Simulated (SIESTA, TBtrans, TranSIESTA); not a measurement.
# Pd(111) with the stacking steps - + -: electron transport

Aim: how much does the transmission of Pd(111) with the stacking steps - + - hang on the level of theory, and what does each level cost? The current runs along the third cell vector; the first and last atoms are layers of the leads.

Program: SIESTA 5.4.2, TranSIESTA 5.4.2 and TBtrans 5.4.2. Level of theory: PBE, numerical atomic orbitals (DZP), PseudoDojo norm-conserving files converted to PSML; other levels are named step by step, in the first sound run; inputs show where later runs differ. Results are calculated unless marked as measured.

In doubt: a PseudoDojo file used here is known to give poor structures and forces, which bears on pressures, cells, forces and phonons.

### 1. The starting structure

The cell holds 16 atoms: 16 Pd. Its edges and angles: a = 2.786 Å, b = 2.786 Å, c = 36.396 Å, α = 90.0°, β = 90.0°, γ = 60.0°. Regions: left electrode layer, 3 atoms (3 Pd); scattering region, 10 atoms (10 Pd); right electrode layer, 3 atoms (3 Pd). The structure's axis is c.

As a file:

```cif
data_structure
_symmetry_space_group_name_H-M 'P 1'
_symmetry_Int_Tables_number 1
_cell_length_a 2.7860
_cell_length_b 2.7860
_cell_length_c 36.3962
_cell_angle_alpha 90.000
_cell_angle_beta 90.000
_cell_angle_gamma 60.000
_cell_volume 244.65
loop_
_atom_site_label
_atom_site_type_symbol
_atom_site_fract_x
_atom_site_fract_y
_atom_site_fract_z
_atom_site_occupancy
Pd1 Pd 0.00000 0.00000 0.03125 1
Pd2 Pd 0.33333 0.33333 0.09375 1
Pd3 Pd 0.66667 0.66667 0.15625 1
Pd4 Pd 0.00000 0.00000 0.21875 1
Pd5 Pd 0.33333 0.33333 0.28125 1
Pd6 Pd 0.66667 0.66667 0.34375 1
Pd7 Pd 0.33333 0.33333 0.40625 1
Pd8 Pd 0.66667 0.66667 0.46875 1
Pd9 Pd 0.33333 0.33333 0.53125 1
Pd10 Pd 0.66667 0.66667 0.59375 1
Pd11 Pd 0.00000 0.00000 0.65625 1
Pd12 Pd 0.33333 0.33333 0.71875 1
Pd13 Pd 0.66667 0.66667 0.78125 1
Pd14 Pd 0.00000 0.00000 0.84375 1
Pd15 Pd 0.33333 0.33333 0.90625 1
Pd16 Pd 0.66667 0.66667 0.96875 1
```

### 2. Bulk run of the lead

The half-infinite leads enter through self-energies, which come from the Hamiltonian of one bulk principal layer. This run also gives the lead's Fermi level, to which the junction is matched.

ELEC.fdf

```
SystemLabel ELEC
NumberOfAtoms 3
NumberOfSpecies 1
%block ChemicalSpeciesLabel
  1 46 Pd
%endblock ChemicalSpeciesLabel
LatticeConstant 1.0 Ang
%block LatticeVectors
  2.786001 0.000000 0.000000
  1.393000 2.412747 0.000000
  0.000000 0.000000 6.824280
%endblock LatticeVectors
AtomicCoordinatesFormat Ang
%block AtomicCoordinatesAndAtomicSpecies
  0.000000 0.000000 1.137380 1
  1.393000 0.804249 3.412140 1
  2.786001 1.608498 5.686900 1
%endblock AtomicCoordinatesAndAtomicSpecies
XC.Functional GGA
XC.Authors PBE
PAO.BasisSize DZP
PAO.EnergyShift 0.01 Ry
PAO.SplitNorm 0.15
Mesh.Cutoff 300 Ry
ElectronicTemperature 300 K
Spin non-polarized
MaxSCFIterations 200
SCF.MustConverge true
SCF.DM.Tolerance 0.0001
SCF.H.Tolerance 0.001 eV
SCF.Mixer.Method Pulay
SCF.Mixer.Weight 0.05
SCF.Mixer.History 10
WriteMullikenPop 1
%block kgrid.MonkhorstPack
  10 0 0 0.0
  0 10 0 0.0
  0 0 14 0.0
%endblock kgrid.MonkhorstPack
Diag.ParallelOverK true
TS.HS.Save true
TS.DE.Save true
```

Run with:

```bash
$ OMP_NUM_THREADS=1 mpirun -n 4 siesta ELEC.fdf > dzp.lead.out
```

Log:

```text
[set-up: chosen lines alone; mixer, timer, moment and ruler lines and repeats of a warning are left out throughout]
                           *  WELCOME TO SIESTA  *
reinit: Reading from file ELEC.fdf
reinit: System Label: ELEC
Semicore shell(s) with  8 electrons included in the valence for Pd
%block PAO.Basis                 # Define Basis set
# WARNING: This information might be incomplete!
Pd                    5                    # Species label, number of l-shells
 n=4   0   1                         # n, l, Nzeta
   2.568
   1.000
 n=5   0   2                         # n, l, Nzeta
   7.504      5.540
   1.000      1.000
 n=4   1   1                         # n, l, Nzeta
   2.914
   1.000
 n=5   1   1                         # n, l, Nzeta
   7.504
   1.000
 n=4   2   2                         # n, l, Nzeta
   4.908      3.224
   1.000      1.000
%endblock PAO.Basis
siesta: System type = bulk
initatomlists: Number of atoms, orbitals, and projectors:      3    57    54
redata: Spin configuration                          = none
redata: Mesh Cutoff                                 =   300.0000 Ry
redata: Max. number of SCF Iter                     =      200
Total number of electrons:    54.000000
siesta: k-grid: Number of k-points = 760
Attempting to read DM from file... Failed...
InitMesh: MESH = 30 x 30 x 72 = 64800
InitMesh: Mesh cutoff (required, used) =   300.000   307.647 Ry
[...]
iscf     Eharris(eV)        E_KS(eV)     FreeEng(eV)     dDmax    Ef(eV) dHmax(eV)
   scf:    1   -11043.822551   -11057.006564   -11057.020491  0.466799 -4.830338  2.651749
   scf:    2   -11057.279041   -11057.145696   -11057.159719  0.017934 -4.917323  2.316602
   scf:    3   -11057.750718   -11057.587485   -11057.602744  0.120568 -5.520230  0.020964
   scf:    4   -11057.587573   -11057.587562   -11057.602914  0.002097 -5.517537  0.024881
   scf:    5   -11057.587169   -11057.587368   -11057.602999  0.001502 -5.534714  0.002338
   scf:    6   -11057.587329   -11057.587354   -11057.602987  0.000699 -5.532113  0.014053
   scf:    7   -11057.587351   -11057.587355   -11057.603001  0.000566 -5.535559  0.002751
   scf:    8   -11057.587356   -11057.587356   -11057.602999  0.000130 -5.534805  0.005390
   scf:    9   -11057.587353   -11057.587355   -11057.603001  0.000260 -5.536613  0.000111
mix: Pulay -- inversion failed, > SVD [rank/size] 4 / 8
   scf:   10   -11057.587355   -11057.587355   -11057.603001  0.000006 -5.536642  0.000002
SCF Convergence by DM+H criterion
max |DM_out - DM_in|         :     0.0000058419
max |H_out - H_in|      (eV) :     0.0000022535
SCF cycle converged after 10 iterations
[...]
siesta: E_KS(eV) =           -11057.5874
[...]
Max    0.000001    constrained
[...]
siesta: Final energy (eV):
siesta:  Band Struct. =   -1772.192096
siesta:       Kinetic =    3703.167175
siesta:       Hartree =    2155.669527
siesta:         Edftu =       0.000000
siesta:       Eso     =       0.000000
siesta:    Ext. field =       0.000000
siesta:         Exch. =   -1627.857850
siesta:         Corr. =     -97.881818
siesta:     Bulk bias =       0.000000
siesta:   Exch.-corr. =   -1725.739668
siesta:  Ion-electron =   -8359.874570
siesta:       Ion-ion =   -6830.809819
siesta:       Ekinion =       0.000000
siesta: D3 dispersion =       0.000000
siesta:         Total =  -11057.587355
siesta:         Fermi =      -5.536642
[...]
WARNING: BASIS_ENTHALPY and BASIS_HARRIS_ENTHALPY files are deprecated. They will be removed in future releases.
[...]
Mulliken Atomic Populations:
Atom #   charge [q] valence [e]  Species
     1    -0.000000   18.000000  Pd
     2     0.000000   18.000000  Pd
     3     0.000000   18.000000  Pd
--------------------
 Total    -0.000000
[...]
Job completed
Job completed
```

Elapsed: 11 s, on 4 MPI ranks of Arm Neoverse V1, shared host; peak memory 0.67 GiB.

This step gave:

| Quantity | Value |
| --- | --- |
| free energy | -11057.6030 eV |
| Fermi energy | -5.537 eV |
| orbitals | 57 |
| largest coupling past the next principal layer | 0 eV |

SIESTA lists orbital radii in bohr. The longest on the lead's atoms, 7.50 bohr, is 3.97 Å, so two such orbitals overlap up to 7.94 Å; the nearest atoms of layers two apart are 9.24 Å apart. The projectors of the pseudopotentials let the Hamiltonian reach a little farther than the overlap.

The open system couples each principal layer to its neighbours alone. The stored Hamiltonian has no element past the next layer.

### 3. The junction at zero bias, case PBE, DZP

This step: PBE, numerical atomic orbitals (DZP), PseudoDojo norm-conserving files converted to PSML; open system by non-equilibrium Green functions (TranSIESTA 5.4.2).

The scattering region is made self-consistent with the leads attached; the density comes from a contour in the complex plane, and the charge is free to flow in or out.

DEV.fdf

```
SystemLabel DEV
NumberOfAtoms 16
NumberOfSpecies 1
%block ChemicalSpeciesLabel
  1 46 Pd
%endblock ChemicalSpeciesLabel
LatticeConstant 1.0 Ang
%block LatticeVectors
  2.786001 0.000000 0.000000
  1.393000 2.412747 0.000000
  0.000000 0.000000 36.396161
%endblock LatticeVectors
AtomicCoordinatesFormat Ang
%block AtomicCoordinatesAndAtomicSpecies
  0.000000 0.000000 1.137380 1
  1.393000 0.804249 3.412140 1
  2.786001 1.608498 5.686900 1
  0.000000 0.000000 7.961660 1
  1.393000 0.804249 10.236420 1
  2.786001 1.608498 12.511180 1
  1.393000 0.804249 14.785940 1
  2.786001 1.608498 17.060700 1
  1.393000 0.804249 19.335461 1
  2.786001 1.608498 21.610221 1
  0.000000 0.000000 23.884981 1
  1.393000 0.804249 26.159741 1
  2.786001 1.608498 28.434501 1
  0.000000 0.000000 30.709261 1
  1.393000 0.804249 32.984021 1
  2.786001 1.608498 35.258781 1
%endblock AtomicCoordinatesAndAtomicSpecies
XC.Functional GGA
XC.Authors PBE
PAO.BasisSize DZP
PAO.EnergyShift 0.01 Ry
PAO.SplitNorm 0.15
Mesh.Cutoff 300 Ry
ElectronicTemperature 300 K
Spin non-polarized
MaxSCFIterations 200
SCF.MustConverge true
SCF.DM.Tolerance 0.002
SCF.H.Tolerance 0.03 eV
TS.SCF.DM.Tolerance 0.0001
TS.SCF.H.Tolerance 2.205e-04 Ry
SCF.Mixer.Method Pulay
SCF.Mixer.Weight 0.05
SCF.Mixer.History 10
WriteMullikenPop 1
%block kgrid.MonkhorstPack
  10 0 0 0.0
  0 10 0 0.0
  0 0 2 0.0
%endblock kgrid.MonkhorstPack
%block TS.Elecs
  Left
  Right
%endblock TS.Elecs
%block TS.Elec.Left
  HS ELEC.TSHS
  DM-init bulk
  chemical-potential Left
  semi-inf-direction -A3
  electrode-position 1
  bulk true
  Eta 0.0001 eV
  Out-of-core true
  tbt.Out-of-core false
%endblock TS.Elec.Left
%block TS.Elec.Right
  HS ELEC.TSHS
  DM-init bulk
  chemical-potential Right
  semi-inf-direction +A3
  electrode-position end -1
  bulk true
  Eta 0.0001 eV
  Out-of-core true
  tbt.Out-of-core false
%endblock TS.Elec.Right
%block TS.ChemPots
  Left
  Right
%endblock TS.ChemPots
%block TS.ChemPot.Left
  mu V/2
  contour.eq
    begin
      C-Left
      T-Left
    end
%endblock TS.ChemPot.Left
%block TS.Contour.C-Left
  part circle
  from -110.0 eV + V/2 to -10 kT + V/2
  points 40
  method g-legendre
%endblock TS.Contour.C-Left
%block TS.Contour.T-Left
  part tail
  from prev to inf
  points 10
  method g-fermi
%endblock TS.Contour.T-Left
%block TS.ChemPot.Right
  mu -V/2
  contour.eq
    begin
      C-Right
      T-Right
    end
%endblock TS.ChemPot.Right
%block TS.Contour.C-Right
  part circle
  from -110.0 eV - V/2 to -10 kT - V/2
  points 40
  method g-legendre
%endblock TS.Contour.C-Right
%block TS.Contour.T-Right
  part tail
  from prev to inf
  points 10
  method g-fermi
%endblock TS.Contour.T-Right
TS.Elecs.Neglect.Principal true
TS.Contours.Eq.Pole 2.5 eV
%block TS.Contours.nEq
  neq
%endblock TS.Contours.nEq
%block TS.Contour.nEq.neq
  part line
  from -|V|/2 - 5 kT to |V|/2 + 5 kT
  delta 0.02 eV
  method mid-rule
%endblock TS.Contour.nEq.neq
Diag.ParallelOverK true
SaveElectrostaticPotential true
DM.UseSaveDM true
SolutionMethod transiesta
TS.Voltage 0 eV
TS.SCF.dQ.Converge false
TS.Contours.nEq.Eta 0.005 eV
```

Run with:

```bash
$ OMP_NUM_THREADS=1 mpirun -n 4 siesta DEV.fdf > dzp.scf0.out
```

Log:

```text
[set-up: chosen lines alone; mixer, timer, moment and ruler lines and repeats of a warning are left out throughout]
                           *  WELCOME TO SIESTA  *
reinit: Reading from file DEV.fdf
reinit: System Label: DEV
Semicore shell(s) with  8 electrons included in the valence for Pd
# WARNING: This information might be incomplete!
siesta: System type = bulk
initatomlists: Number of atoms, orbitals, and projectors:     16   304   288
redata: Spin configuration                          = none
redata: Mesh Cutoff                                 =   300.0000 Ry
redata: Max. number of SCF Iter                     =      200
Total number of electrons:   288.000000
siesta: k-grid: Number of k-points = 116
Electrode: Left has very few k-points in the semi-infinite direction, at least 20 is recommended.
ts: Voltage                                         =    0.0000 Volts
ts: Electronic temperature                          =  300.000000 K
ts: Solution method                                 =    BTD
ts:           >> Electrodes <<
ts: >> Left
ts:   Semi-infinite direction for electrode         = negative wrt. E3
ts:   Chemical shift                                =    0.000000 eV
ts:   Electronic temperature                        =  300.000000 K
ts:   Bulk H, S in electrode region                 =    T
ts: >> Right
ts:   Semi-infinite direction for electrode         = positive wrt. E3
ts:   Chemical shift                                =    0.000000 eV
ts:   Electronic temperature                        =  300.000000 K
ts:   Bulk H, S in electrode region                 =    T
ts:            >> Residual contour <<
ts:    Number of poles                              =   16
ts:          >> Equilibrium contour <<
 Left principal cell is perfect!
 Right principal cell is perfect!
Attempting to read DM, EDM from TSDE file... Failed...
Attempting to read DM from file... Failed...
transiesta: Initialization run using siesta
InitMesh: MESH = 30 x 30 x 384 = 345600
InitMesh: Mesh cutoff (required, used) =   300.000   307.647 Ry
[...]
iscf     Eharris(eV)        E_KS(eV)     FreeEng(eV)     dDmax    Ef(eV) dHmax(eV)
   scf:    1   -58896.240245   -58969.258216   -58969.339726  0.466845 -4.837799 19.966287
   scf:    2   -55285.180567   -57768.217559   -57768.266626  0.267306 -4.329320662.813315
   scf:    3   -59308.838452   -58923.188680   -58923.275233  0.207555 -4.901602133.820128
   scf:    4   -58969.439261   -58950.129158   -58950.215420  0.023394 -4.974217 87.738870
   scf:    5   -58962.385608   -58970.814641   -58970.896403  0.044798 -5.042423 10.012490
   scf:    6   -58411.612562   -58780.378179   -58780.460833  0.165556 -5.770392253.141269
   scf:    7   -58967.547493   -58972.649727   -58972.734600  0.078077 -5.690397 15.607779
   scf:    8   -58942.545866   -58962.893690   -58962.979859  0.021956 -5.694698 61.229049
   scf:    9   -58870.871809   -58949.846778   -58949.929975  0.055161 -5.836822 88.059279
   scf:   10   -58960.561279   -58955.394709   -58955.478182  0.005116 -5.820778 76.554675
   scf:   11   -58979.745482   -58971.492152   -58971.577004  0.014534 -5.798996 26.370931
   scf:   12   -58972.930475   -58973.613788   -58973.699602  0.009209 -5.786812  3.751454
   scf:   13   -58973.663543   -58973.643066   -58973.728850  0.000562 -5.787734  2.113428
   scf:   14   -58973.637451   -58973.640346   -58973.726200  0.000328 -5.790297  2.273243
   scf:   15   -58973.645713   -58973.643250   -58973.729377  0.001041 -5.793508  2.142491
   scf:   16   -58973.643855   -58973.643573   -58973.729982  0.000852 -5.797634  2.123132
   scf:   17   -58973.656622   -58973.656057   -58973.743077  0.002089 -5.812542  0.302330
   scf:   18   -58973.646884   -58973.652809   -58973.739728  0.000557 -5.807181  1.145909
   scf:   19   -58973.656504   -58973.655474   -58973.742552  0.001027 -5.817070  0.491107
   scf:   20   -58973.655877   -58973.655799   -58973.743197  0.000745 -5.824157  0.281037
   scf:   21   -58973.654814   -58973.655647   -58973.743216  0.000492 -5.829925  0.209847
   scf:   22   -58973.655997   -58973.655922   -58973.743411  0.000326 -5.827871  0.083343
   scf:   23   -58973.655899   -58973.655910   -58973.743420  0.000064 -5.828486  0.073009
   scf:   24   -58973.655862   -58973.655889   -58973.743437  0.000170 -5.829719  0.039729
[... further lines left out ...]
ts-q:   179.580    53.576     0.425    53.576     0.424  0.588E-02
ts-scf:   12   -66581.951171   -66581.409235   -66581.409235  0.002166 -5.830455  0.336223
ts-q:   179.576    53.576     0.425    53.576     0.424  0.905E-03
ts-scf:   13   -66581.373085   -66581.391992   -66581.391992  0.000171 -5.830455  0.025056
ts-q:   179.575    53.576     0.425    53.576     0.424  0.891E-03
ts-scf:   14   -66581.405008   -66581.398503   -66581.398503  0.000089 -5.830455  0.016099
ts-q:   179.575    53.576     0.425    53.576     0.424  0.751E-03
ts-scf:   15   -66581.422752   -66581.410648   -66581.410648  0.000160 -5.830455  0.007478
ts-q:   179.575    53.576     0.425    53.576     0.424  0.338E-03
ts-scf:   16   -66581.403885   -66581.407328   -66581.407328  0.000143 -5.830455  0.003726
ts-q:   179.575    53.576     0.425    53.576     0.424  0.289E-03
ts-scf:   17   -66581.411342   -66581.409342   -66581.409342  0.000116 -5.830455  0.008773
ts-q:   179.575    53.576     0.425    53.576     0.424  0.500E-03
ts-scf:   18   -66581.392998   -66581.401139   -66581.401139  0.000147 -5.830455  0.004308
ts-q:   179.575    53.576     0.425    53.576     0.424  0.264E-03
ts-scf:   19   -66581.396646   -66581.398928   -66581.398928  0.000114 -5.830455  0.009884
ts-q:   179.575    53.576     0.425    53.576     0.424  0.323E-03
ts-scf:   20   -66581.392439   -66581.395675   -66581.395675  0.000044 -5.830455  0.004465
ts-q:   179.575    53.576     0.425    53.576     0.424  0.300E-03
ts-scf:   21   -66581.397624   -66581.396653   -66581.396653  0.000017 -5.830455  0.004674
ts-q:   179.575    53.576     0.425    53.576     0.424  0.391E-03
ts-scf:   22   -66581.396797   -66581.396712   -66581.396712  0.000114 -5.830455  0.001974
ts-q:   179.575    53.576     0.425    53.576     0.424  0.339E-03
ts-scf:   23   -66581.399519   -66581.398123   -66581.398123  0.000040 -5.830455  0.001798
SCF Convergence by DM+H criterion
max |DM_out - DM_in|         :     0.0000396370
max |H_out - H_in|      (eV) :     0.0017980086
     Q(TS) - Q(dev)          :     0.0003386337
SCF cycle converged after 23 iterations
[...]
siesta: E_KS(eV) =           -58973.6616
[...]
Max    0.086915    constrained
[...]
Max    0.086915    constrained
[...]
transiesta: Charge distribution, target =    288.00000
Total charge                  [Q]  :    288.00034
Device                        [D]  :    179.57489
Left                          [E1] :    53.57590
Left                 / device [C1] :     0.42514
Right                         [E2] :    53.57590
Right                / device [C2] :     0.42441
Other                         [O]  :      0.42410
Excess charge                [dQ]  :  3.38634E-04
[...]
siesta: Final energy (eV):
siesta:  Band Struct. =   -9535.577421
siesta:       Kinetic =   19751.919008
siesta:       Hartree =   11413.390555
siesta:         Edftu =       0.000000
siesta:       Eso     =       0.000000
siesta:    Ext. field =       0.000000
siesta:         Exch. =   -8682.098446
siesta:         Corr. =    -522.041375
siesta:     Bulk bias =       0.000000
siesta:   Exch.-corr. =   -9204.139821
siesta:  Ion-electron =  -44504.275594
siesta:       Ion-ion =  -36430.555732
siesta:       Ekinion =       0.000000
siesta: D3 dispersion =       0.000000
siesta:         Total =  -58973.661585
ts:         E-dN  =       0.000000
ts:     Band Stru =   -5969.113578
ts:       Kinetic =   12349.140674
ts:      Ion-elec =  -44709.233799
ts:         Total =  -66581.398123
siesta:         Fermi =      -5.830455
siesta: Atomic forces (eV/Ang):
siesta:      1   -0.000000    0.000000   -0.000316
siesta:      2    0.000002    0.000000   -0.019062
siesta:      3   -0.000015   -0.000008    0.035662
siesta:      4   -0.000007   -0.000004   -0.021319
siesta:      5   -0.000004   -0.000003   -0.085284
siesta:      6    0.000046    0.000026   -0.086915
siesta:      7   -0.000071   -0.000040   -0.016285
siesta:      8    0.000070    0.000040    0.016331
siesta:      9   -0.000046   -0.000026    0.086759
siesta:     10    0.000004    0.000003    0.084545
siesta:     11    0.000012    0.000007   -0.008878
siesta:     12    0.000002    0.000000   -0.004040
siesta:     13    0.000003    0.000002    0.015346
siesta:     14    0.000005    0.000002   -0.010108
siesta:     15    0.000002    0.000000    0.013372
siesta:     16   -0.000001    0.000000    0.000191
siesta: ----------------------------------------
siesta:    Tot    0.000001    0.000000    0.000001
[...]
WARNING: BASIS_ENTHALPY and BASIS_HARRIS_ENTHALPY files are deprecated. They will be removed in future releases.
[...]
Mulliken Atomic Populations:
Atom #   charge [q] valence [e]  Species
     1     0.000001   17.999999  Pd
     2     0.000034   17.999966  Pd
     3    -0.000553   18.000553  Pd
     4     0.000508   17.999492  Pd
     5     0.000816   17.999184  Pd
     6     0.000880   17.999120  Pd
     7    -0.001828   18.001828  Pd
     8    -0.001825   18.001825  Pd
     9     0.000881   17.999119  Pd
    10     0.000825   17.999175  Pd
    11    -0.000531   18.000531  Pd
    12     0.000469   17.999531  Pd
    13     0.000141   17.999859  Pd
    14    -0.000127   18.000127  Pd
    15    -0.000029   18.000029  Pd
    16     0.000000   18.000000  Pd
--------------------
 Total    -0.000339
[...]
Job completed
Job completed
```

Wall time 4.4 min (4 MPI ranks); peak memory 1 GiB.

This step gave:

```yaml
orbitals: 304
excess_charge_of_the_open_region: 3.39e-4 e
```

The open region is not held to a fixed charge; it ends 3.4e-4 electron over neutrality, which is small.

(Continued in part 2 of 4.)

[Logs are printed without paths, hosts, clocks, repeated set-up lines and the standing remarks that a program may print on its own settings, such as how far it seeks lower states.]

[Hosts, paths, dates, database ids (printed as entryN), source tags and the programs' standing remarks are cut or masked in the printed files.]

[The hand estimate by Mott's formula is printed only where it lies within 25 % of the full integral.]
